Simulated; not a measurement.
# The stack of 1T-ZrS2 under 1T-CaCl2, shifted by a third of the diagonal between two gates, part 3 of 3

How do the bands of the stack of 1T-ZrS2 under 1T-CaCl2, shifted by a third of the diagonal follow a displacement field between two gates?

Plane-wave DFT, PBEsol-D3(BJ), built-in PAW.

So far, gap along the path (eV): 1.35 in steps 3, 4, 5, 6 and 7.

**8. Gated layer, displacement field -1.81 V/nm**

input.yaml reads:

```yaml
crystal:
  lattice:
    - [3.7266698523, 0.0, 0.0]
    - [-1.8633349261, 3.2273907636, 0.0]
    - [0.0, 0.0, 48.1452260034]
  atoms:
    - { symbol: S, position: [0.6666666667, 0.3333333333, 0.4091786795] }
    - { symbol: Zr, position: [0.0, 0.0, 0.4382068166] }
    - { symbol: S, position: [0.3333333333, 0.6666666667, 0.4671443071] }
    - { symbol: Cl, position: [0.0, 0.0, 0.5265345666] }
    - { symbol: Ca, position: [0.3333333333, 0.6666666667, 0.5585674753] }
    - { symbol: Cl, position: [0.6666666667, 0.3333333333, 0.5908213205] }
  periodic: [true, true, false]
  symmetry: { detect: true }
kpoints:
  mp_grid: { grid: [24, 24, 1] }
  band_path:
    path: [[0, 0, 0], [0.5, 0, 0], [0.33333333, 0.33333333, 0], [0, 0, 0]]
    npoints: 16
hamiltonian:
  xc: pbesol
  dispersion: d3bj
scf:
  occupations: { method: fermi_dirac, width: 0.05 }
  convergence: { dr2_threshold: 1.0e-10 }
output:
  forces: true
  eigenvalues: true
  dos: { projected: true, e_range: [-3, 3], de: 0.01 }
  write_potential: true
  write_density: true
  volumetric_format: npy
  elf: true
external_charges:
  - { charge: 0, barrier: 10, axis: 3, height: 32.945, sigma: 0.25 }
  - { charge: 0.012027, axis: 3, height: 34.445, sigma: 0.5 }
  - { charge: 0, barrier: 10, axis: 3, height: 15.2, sigma: 0.25 }
  - { charge: -0.012027, axis: 3, height: 13.7, sigma: 0.5 }
```

The run is started by

```
$ dft run input.yaml --threads 4 --pin off --max-ram 6144MiB --backend cpu --events-out ev --progress --plain --runs-dir out
```

Numbers of over 12 decimals in the logs are rounded to 6 here.

Log:

```text
[...]
Crystal: 6 atoms, lattice volume = 579.063 Å³
Basis set: ecut = 420 eV, 11381 PW (Γ), exchange–correlation on 50×50×648 points (8 copies of the dense FFT grid, shifted against one another)
Bands: 30, of which v1, the nominal top of the filled ones, is band 24 counted from 1 (23 counted from 0)
Symmetry: 6 space group operations
[...]
k-points: 61 of 576 (time reversal used)
[...]
--- Band table (eV; the first three rows and the last of 61) ---
  k-point 0: bands = [... 20 lower, -8.3475, -6.8500, -6.3548, -6.3548, -4.6967, -4.6967, -3.5619, -1.9209, ... 2 higher]
  k-point 1: bands = [... 20 lower, -8.3592, -6.8168, -6.4806, -6.4119, -4.6621, -4.6276, -3.5356, -1.9211, ... 2 higher]
  k-point 2: bands = [... 20 lower, -8.3930, -6.8269, -6.7032, -6.5561, -4.6059, -4.4491, -3.4602, -1.9897, ... 2 higher]
  k-point 60: bands = [... 20 lower, -9.0758, -7.9580, -7.9528, -7.6849, -4.1166, -3.1460, -3.1343, -1.5623, ... 2 higher]
[key lines of the parts left out:]
SCF converged after 14 iterations
Free energy (F): -9826.622646 eV
Fermi energy:    -5.704300 eV
```

Run time: 42 s. Hardware: 4 threads of Intel Xeon Platinum 8488C (Sapphire Rapids), shared host; peak memory 1.4 GiB.

The density of states has structure finer than the step of the table below, so its rows give means over 0.1 eV, whole bins alone (the curve runs from -3 to 2.68 eV). Peaks (eV: height): -2.98: 21.5, -2.55: 12.4, -2.31: 6.48, -1.62: 8.19, -0.82: 6.50, 1.59: 5.21, 2.62: 10.6.

The density of states by energy, zero at the Fermi level of the run, which the smearing sets inside the gap; means over each step:

energy (eV), density of states (states/eV a cell) and a bar:
```
     -2.9        7.9 ############################
     -2.8        3.3 ############
     -2.7        2.7 ##########
     -2.6        4.8 #################
     -2.5        8.4 ##############################
     -2.4        3.1 ###########
     -2.3        4.9 #################
     -2.2        1.7 ######
     -2.1        1.6 ######
     -2.0        1.6 ######
     -1.9        2.2 ########
     -1.8        2.7 ##########
     -1.7        4.5 ################
     -1.6        5.2 ###################
     -1.5        2.7 ##########
     -1.4        2.2 ########
     -1.3        1.9 #######
     -1.2        1.8 ######
     -1.1        2.0 #######
     -1.0        1.9 #######
     -0.9        2.7 ##########
     -0.8        3.1 ###########
     -0.7        0.3 #
     -0.6        0.0 
     -0.5        0.0 
     -0.4        0.0 
     -0.3        0.0 
     -0.2        0.0 
     -0.1        0.0 
      0.0        0.0 
      0.1        0.0 
      0.2        0.0 
      0.3        0.0 
      0.4        0.0 
      0.5        0.0 
      0.6        0.0 
      0.7        0.6 ##
      0.8        1.5 #####
      0.9        1.7 ######
      1.0        2.1 #######
      1.1        3.3 ############
      1.2        2.8 ##########
      1.3        2.5 #########
      1.4        2.6 #########
      1.5        2.7 ##########
      1.6        2.4 ########
      1.7        0.6 ##
      1.8        0.8 ###
      1.9        0.9 ###
      2.0        1.2 ####
      2.1        1.4 #####
      2.2        2.1 ########
      2.3        2.6 #########
      2.4        3.3 ############
      2.5        5.7 ####################
      2.6        7.9 ############################
```

The gap, the smaller of path and mesh, is 1.345 eV.

**9. The series together**

This step: plane-wave DFT, PBEsol-D3(BJ), built-in PAW; response to a displacement field between two gates.

The potential behind each gate is read from every run and counted from the uncharged case.

Numbers from this step:

```yaml
electrostatic_distance_between_the_gates: 12.15 Å
geometric_distance_between_the_gates: 20.75 Å
```

Electron's potential behind the upper gate less behind the lower, less the value without field. Table of step of the electron's potential energy between the gates by displacement field D/eps0:

| displacement field D/eps0 (V/nm) | step of the electron's potential energy between the gates (eV) |
| --- | --- |
| -1.81 | -2.20 |
| 0.00 | 0 |
| 0.90 | 1.10 |
| 1.81 | 2.20 |
| 2.71 | 3.30 |
| 3.62 | 4.40 |

The smaller of the gaps on the path and on the k-mesh, counted as 0 under 0.03 eV. Gap against displacement field D/eps0:

| displacement field D/eps0 (V/nm) | gap (eV) |
| --- | --- |
| -1.81 | 1.34 |
| 0.00 | 1.35 |
| 0.90 | 1.35 |
| 1.81 | 1.35 |
| 2.71 | 1.35 |
| 3.62 | 1.35 |

By hand: 3.62 V/nm over the 20.75 Å between the sheets would give 7.51 V in vacuum; the run has 4.40 V, as over 12.15 Å.

**10. A changed input**

This step: plane-wave DFT, PBEsol-D3(BJ), built-in PAW.

A run with a changed input: it repeats the earlier run at 0.905 V/nm with basis.ecutwfc to 350 eV, scf.occupations.width from 0.05 removed, scf.occupations.method from fermi_dirac to tetrahedron_uncorrected and scf.eigensolver.kind to davidson.

input.yaml, the sections that differ from step 8:

```yaml
scf:
  occupations: { method: tetrahedron_uncorrected }
  convergence: { dr2_threshold: 1.0e-10 }
  eigensolver: { kind: davidson }
output:
  forces: true
  eigenvalues: true
  write_potential: true
  write_density: true
  volumetric_format: npy
external_charges:
  - { charge: 0, barrier: 10, axis: 3, height: 32.945, sigma: 0.25 }
  - { charge: -0.006014, axis: 3, height: 34.445, sigma: 0.5 }
  - { charge: 0, barrier: 10, axis: 3, height: 15.2, sigma: 0.25 }
  - { charge: 0.006014, axis: 3, height: 13.7, sigma: 0.5 }
basis:
  ecutwfc: "350 eV"
# crystal, kpoints, hamiltonian: as in step 8
```

Log:

```text
Warning: basis.ecutwfc = 350 eV is below the records' recommended 420 eV, and the density's cutoff is lower with it unless basis.ecutrho_ratio is high enough to keep the records' density cutoff: compare with a run at a higher cutoff
[...]
davidson cushion auto → on  (no smearing: the cushion is to keep the highest requested band from converging to the state above it; pin scf.eigensolver.cushion to override)
Crystal: 6 atoms, lattice volume = 579.063 Å³
Basis set: ecut = 350 eV, 8631 PW (Γ), exchange–correlation on 48×48×600 points (8 copies of the dense FFT grid, shifted against one another)
Bands: 30, of which v1, the nominal top of the filled ones, is band 24 counted from 1 (23 counted from 0)
Symmetry: 6 space group operations
[...]
k-points: 61 of 576 (time reversal used)
[...]
SCF iter  13: F=-9826.623081 eV  HF=-9826.623081 eV  |F-HF|=7.09e-11  |Δ(HF+E_count)|=  1.76e-10  Δρ=7.16e-8  dr2=3.71e-11  ethr=1.41e-12  ⟨swp⟩=4.8  Hψ=5021  notcnv=0  defer=19
SCF 1 converged in 13 iterations: F = -9826.623081 eV  dr2 = 3.71e-11
  Residual-converged pass: ⟨swp⟩=9.0  Hψ=11791  notcnv=0  max |occ|·‖R‖ = 9.6e-9 eV (tolerance 1.0e-8 eV)  dr2=3.52e-11  dr2_onsite=1.78e-12  max |Δocc| = 0.0e0
[...]
WARN: The output density's exchange-correlation potential varies sharply where the density is thin. Do not read a vacuum level from v_tot or v_xc, or from such a field of the output density. On a cell that repeats whose density bears no net charge and no dipole along the vacuum's axis use v_es (v_loc + v_h of the components); under efield.dipole_correction with no amplitude use v_es + v_field, which holds any externa [...]
SCF converged after 13 iterations
Free energy (F): -9826.623081 eV
[...]
Internal energy: -9826.623081 eV  (E = F + TS)
E sigma→0 (E₀):  -9826.623081 eV
Fermi energy:    -6.619748 eV
[...]
--- Forces (eV/Å), atoms and charges each counted from 1 ---
  atom   1  S      0.00000000     0.00000000    -0.02140136
  atom   2  Zr    -0.00000000    -0.00000000     0.03768321
  atom   3  S     -0.00000000    -0.00000000    -0.01516120
  atom   4  Cl     0.00000000     0.00000000    -0.02780622
  atom   5  Ca     0.00000000     0.00000000     0.05235546
  atom   6  Cl    -0.00000000    -0.00000000    -0.02553534
  external charge   1     0.00000000     0.00000000     0.00006569
  external charge   2     0.00000000     0.00000000    -0.00027216
  external charge   3     0.00000000     0.00000000    -0.00019960
  external charge   4     0.00000000     0.00000000     0.00027198
  max |Σ_I F_I| component, the external charges' with the atoms': 4.51e-7 eV/Å
--- Band table (eV; the first three rows and the last of 61) ---
  k-point 0: bands = [... 20 lower, -8.1925, -7.0951, -6.6197, -6.6197, -4.9623, -4.9623, -3.8264, -1.7656, ... 2 higher]
  k-point 1: bands = [... 20 lower, -8.2042, -7.0632, -6.7454, -6.6769, -4.9277, -4.8932, -3.8003, -1.7699, ... 2 higher]
  k-point 2: bands = [... 20 lower, -8.2380, -7.0886, -6.9557, -6.8211, -4.8715, -4.7146, -3.7254, -1.8560, ... 2 higher]
  k-point 60: bands = [... 20 lower, -9.0432, -8.2563, -8.1653, -7.9311, -4.3811, -3.4056, -3.4049, -1.4866, ... 2 higher]
```

Run time: 25 s. Hardware: 4 threads; peak memory 1 GiB.

```csv
quantity,this run,earlier run,difference
gap along the path (eV),1.346,1.347,-8.2e-4
smallest direct gap along the path (eV),1.657,1.658,-0.0011
"potential beyond the upper barrier and gate, less the barrier, from the Fermi level (eV)",7.142,6.490,0.65
```

What moves beyond 0.01 in its unit (for the dipole 0.5 % and 5e-5 e·Å): potential beyond the upper barrier and gate, less the barrier, from the Fermi level (+0.652 eV).

The change shows in the results, which are not taken further.

**11. Varying the input**

An input spoilt on purpose, to show how the run answers: it repeats the earlier run at 0.905 V/nm with basis.ecutwfc to 80 eV, and scf.max_iter set to 75.

Edit input.yaml of step 10 so:

```diff
@@ -23,5 +23,5 @@
 scf:
-  occupations: { method: tetrahedron_uncorrected }
+  occupations: { method: fermi_dirac, width: 0.05 }
   convergence: { dr2_threshold: 1.0e-10 }
-  eigensolver: { kind: davidson }
+  max_iter: 75
 output:
@@ -38,2 +38,2 @@
 basis:
-  ecutwfc: "350 eV"
+  ecutwfc: "80 eV"
```

Log:

```text
[...]
Warning: basis.ecutrho_ratio = 5 (ecutrho = 400 eV), auto-derived: the least that external_charges[].sigma needs
basis.ecutrho_ratio = 5 (ecutrho = 400 eV), auto-derived: the least that external_charges[].sigma needs
[...]
Crystal: 6 atoms, lattice volume = 579.063 Å³
Basis set: ecut = 80 eV, 953 PW (Γ), exchange–correlation on 30×30×320 points (8 copies of the dense FFT grid, shifted against one another)
Bands: 30, of which v1, the nominal top of the filled ones, is band 24 counted from 1 (23 counted from 0)
Symmetry: 6 space group operations
[...]
k-points: 61 of 576 (time reversal used)
[...]
SCF iter   1: F=—  HF=-9678.786907 eV  |F-HF|=—  |Δ(HF+E_count)|=         —  Δρ=1.22e-1  dr2=6.63e1  ethr=3.10e-3  ⟨swp⟩=17.2  Hψ=16937  notcnv=0
[...]
SCF iter  14: F=-9637.807126 eV  HF=-9637.807126 eV  |F-HF|=8.55e-11  |Δ(HF+E_count)|=  6.09e-10  Δρ=6.72e-8  dr2=5.53e-11  ethr=1.00e-12  ⟨swp⟩=27.0  Hψ=20204  notcnv=0
SCF 1 converged in 14 iterations: F = -9637.807126 eV  dr2 = 5.53e-11
[...]
SCF converged after 14 iterations
Free energy (F): -9637.807126 eV
[...]
Internal energy: -9637.807126 eV  (E = F + TS)
E sigma→0 (E₀):  -9637.807126 eV
Fermi energy:    -8.260645 eV
[...]
--- Forces (eV/Å), atoms and charges each counted from 1 ---
  atom   1  S      0.00000000    -0.00000000    -1.45515012
  atom   2  Zr     0.00000000     0.00000000     0.06818782
  atom   3  S     -0.00000000    -0.00000000     1.79706613
  atom   4  Cl     0.00000000    -0.00000000    -1.95948468
  atom   5  Ca    -0.00000000     0.00000000    -0.07184226
  atom   6  Cl     0.00000000     0.00000000     1.61972437
  external charge   1     0.00000000     0.00000000     0.02507428
  external charge   2     0.00000000     0.00000000    -0.00192570
  external charge   3     0.00000000     0.00000000    -0.01992264
  external charge   4     0.00000000     0.00000000    -0.00130095
  max |Σ_I F_I| component, the external charges' with the atoms': 4.26e-4 eV/Å
--- Band table (eV; the first three rows and the last of 61) ---
  k-point 0: bands = [... 20 lower, -10.7674, -9.7925, -9.2117, -9.2117, -6.7917, -6.7917, -5.6988, -5.4207, ... 2 higher]
  k-point 1: bands = [... 20 lower, -10.7412, -9.7516, -9.3453, -9.2401, -6.8450, -6.7261, -5.6951, -5.3396, ... 2 higher]
  k-point 2: bands = [... 20 lower, -10.8038, -9.7417, -9.6181, -9.3846, -6.7914, -6.5794, -5.5869, -5.1479, ... 2 higher]
  k-point 60: bands = [... 20 lower, -11.3809, -10.6482, -10.6030, -10.1047, -6.2026, -4.6473, -4.6064, -2.7560, ... 2 higher]
```

It took 4.7 s on 4 threads; peak memory 0.45 GiB.

```
                                                                                quantity  this run  earlier run  difference
                                                                 gap along the path (eV)     1.811        1.347        0.46
                                                 smallest direct gap along the path (eV)     2.275        1.658        0.62
potential beyond the upper barrier and gate, less the barrier, from the Fermi level (eV)     8.287        6.490         1.8
```

What moves beyond 0.01 in its unit (for the dipole 0.5 % and 5e-5 e·Å): potential beyond the upper barrier and gate, less the barrier, from the Fermi level (+1.8 eV), smallest direct gap along the path (+0.616 eV) and gap along the path (+0.464 eV).

The fault (a cutoff far too low) shows in the results, which are not taken further.

**12. What came out**

| Quantity | Value |
| --- | --- |
| gap with uncharged gates | 1.35 eV |
| electrostatic distance between the gates | 12.2 Å |
| geometric distance between the gates | 20.7 Å |
| gap at 3.62 V/nm | 1.35 eV |

In words: The gap goes from 1.35 to 1.35 eV at 3.6 V/nm. The layers screen the field: the voltage is that of a vacuum gap 8.6 Å narrower than the real distance. The gates are charged sheets behind model barriers, not atoms. Gaps are the smaller of those on the path and on the mesh; band edges between these points would make them smaller still. Spin-orbit coupling is left out. With this functional, D3(BJ) tends to leave the relaxed cell short of measured lattice constants, by some per cent.

[Logs are printed without paths, hosts, clocks, repeated set-up lines and the standing remarks that a program may print on its own settings, such as how far it seeks lower states.]

[Hosts, paths, dates, database ids (printed as entryN), source tags and the programs' standing remarks are cut or masked in the printed files.]

[Maps of the electrostatic potential energy from the program leave out the sawtooth potential of an applied field or a dipole correction, so their vacuum need not be flat; planar profiles and work functions include it.]
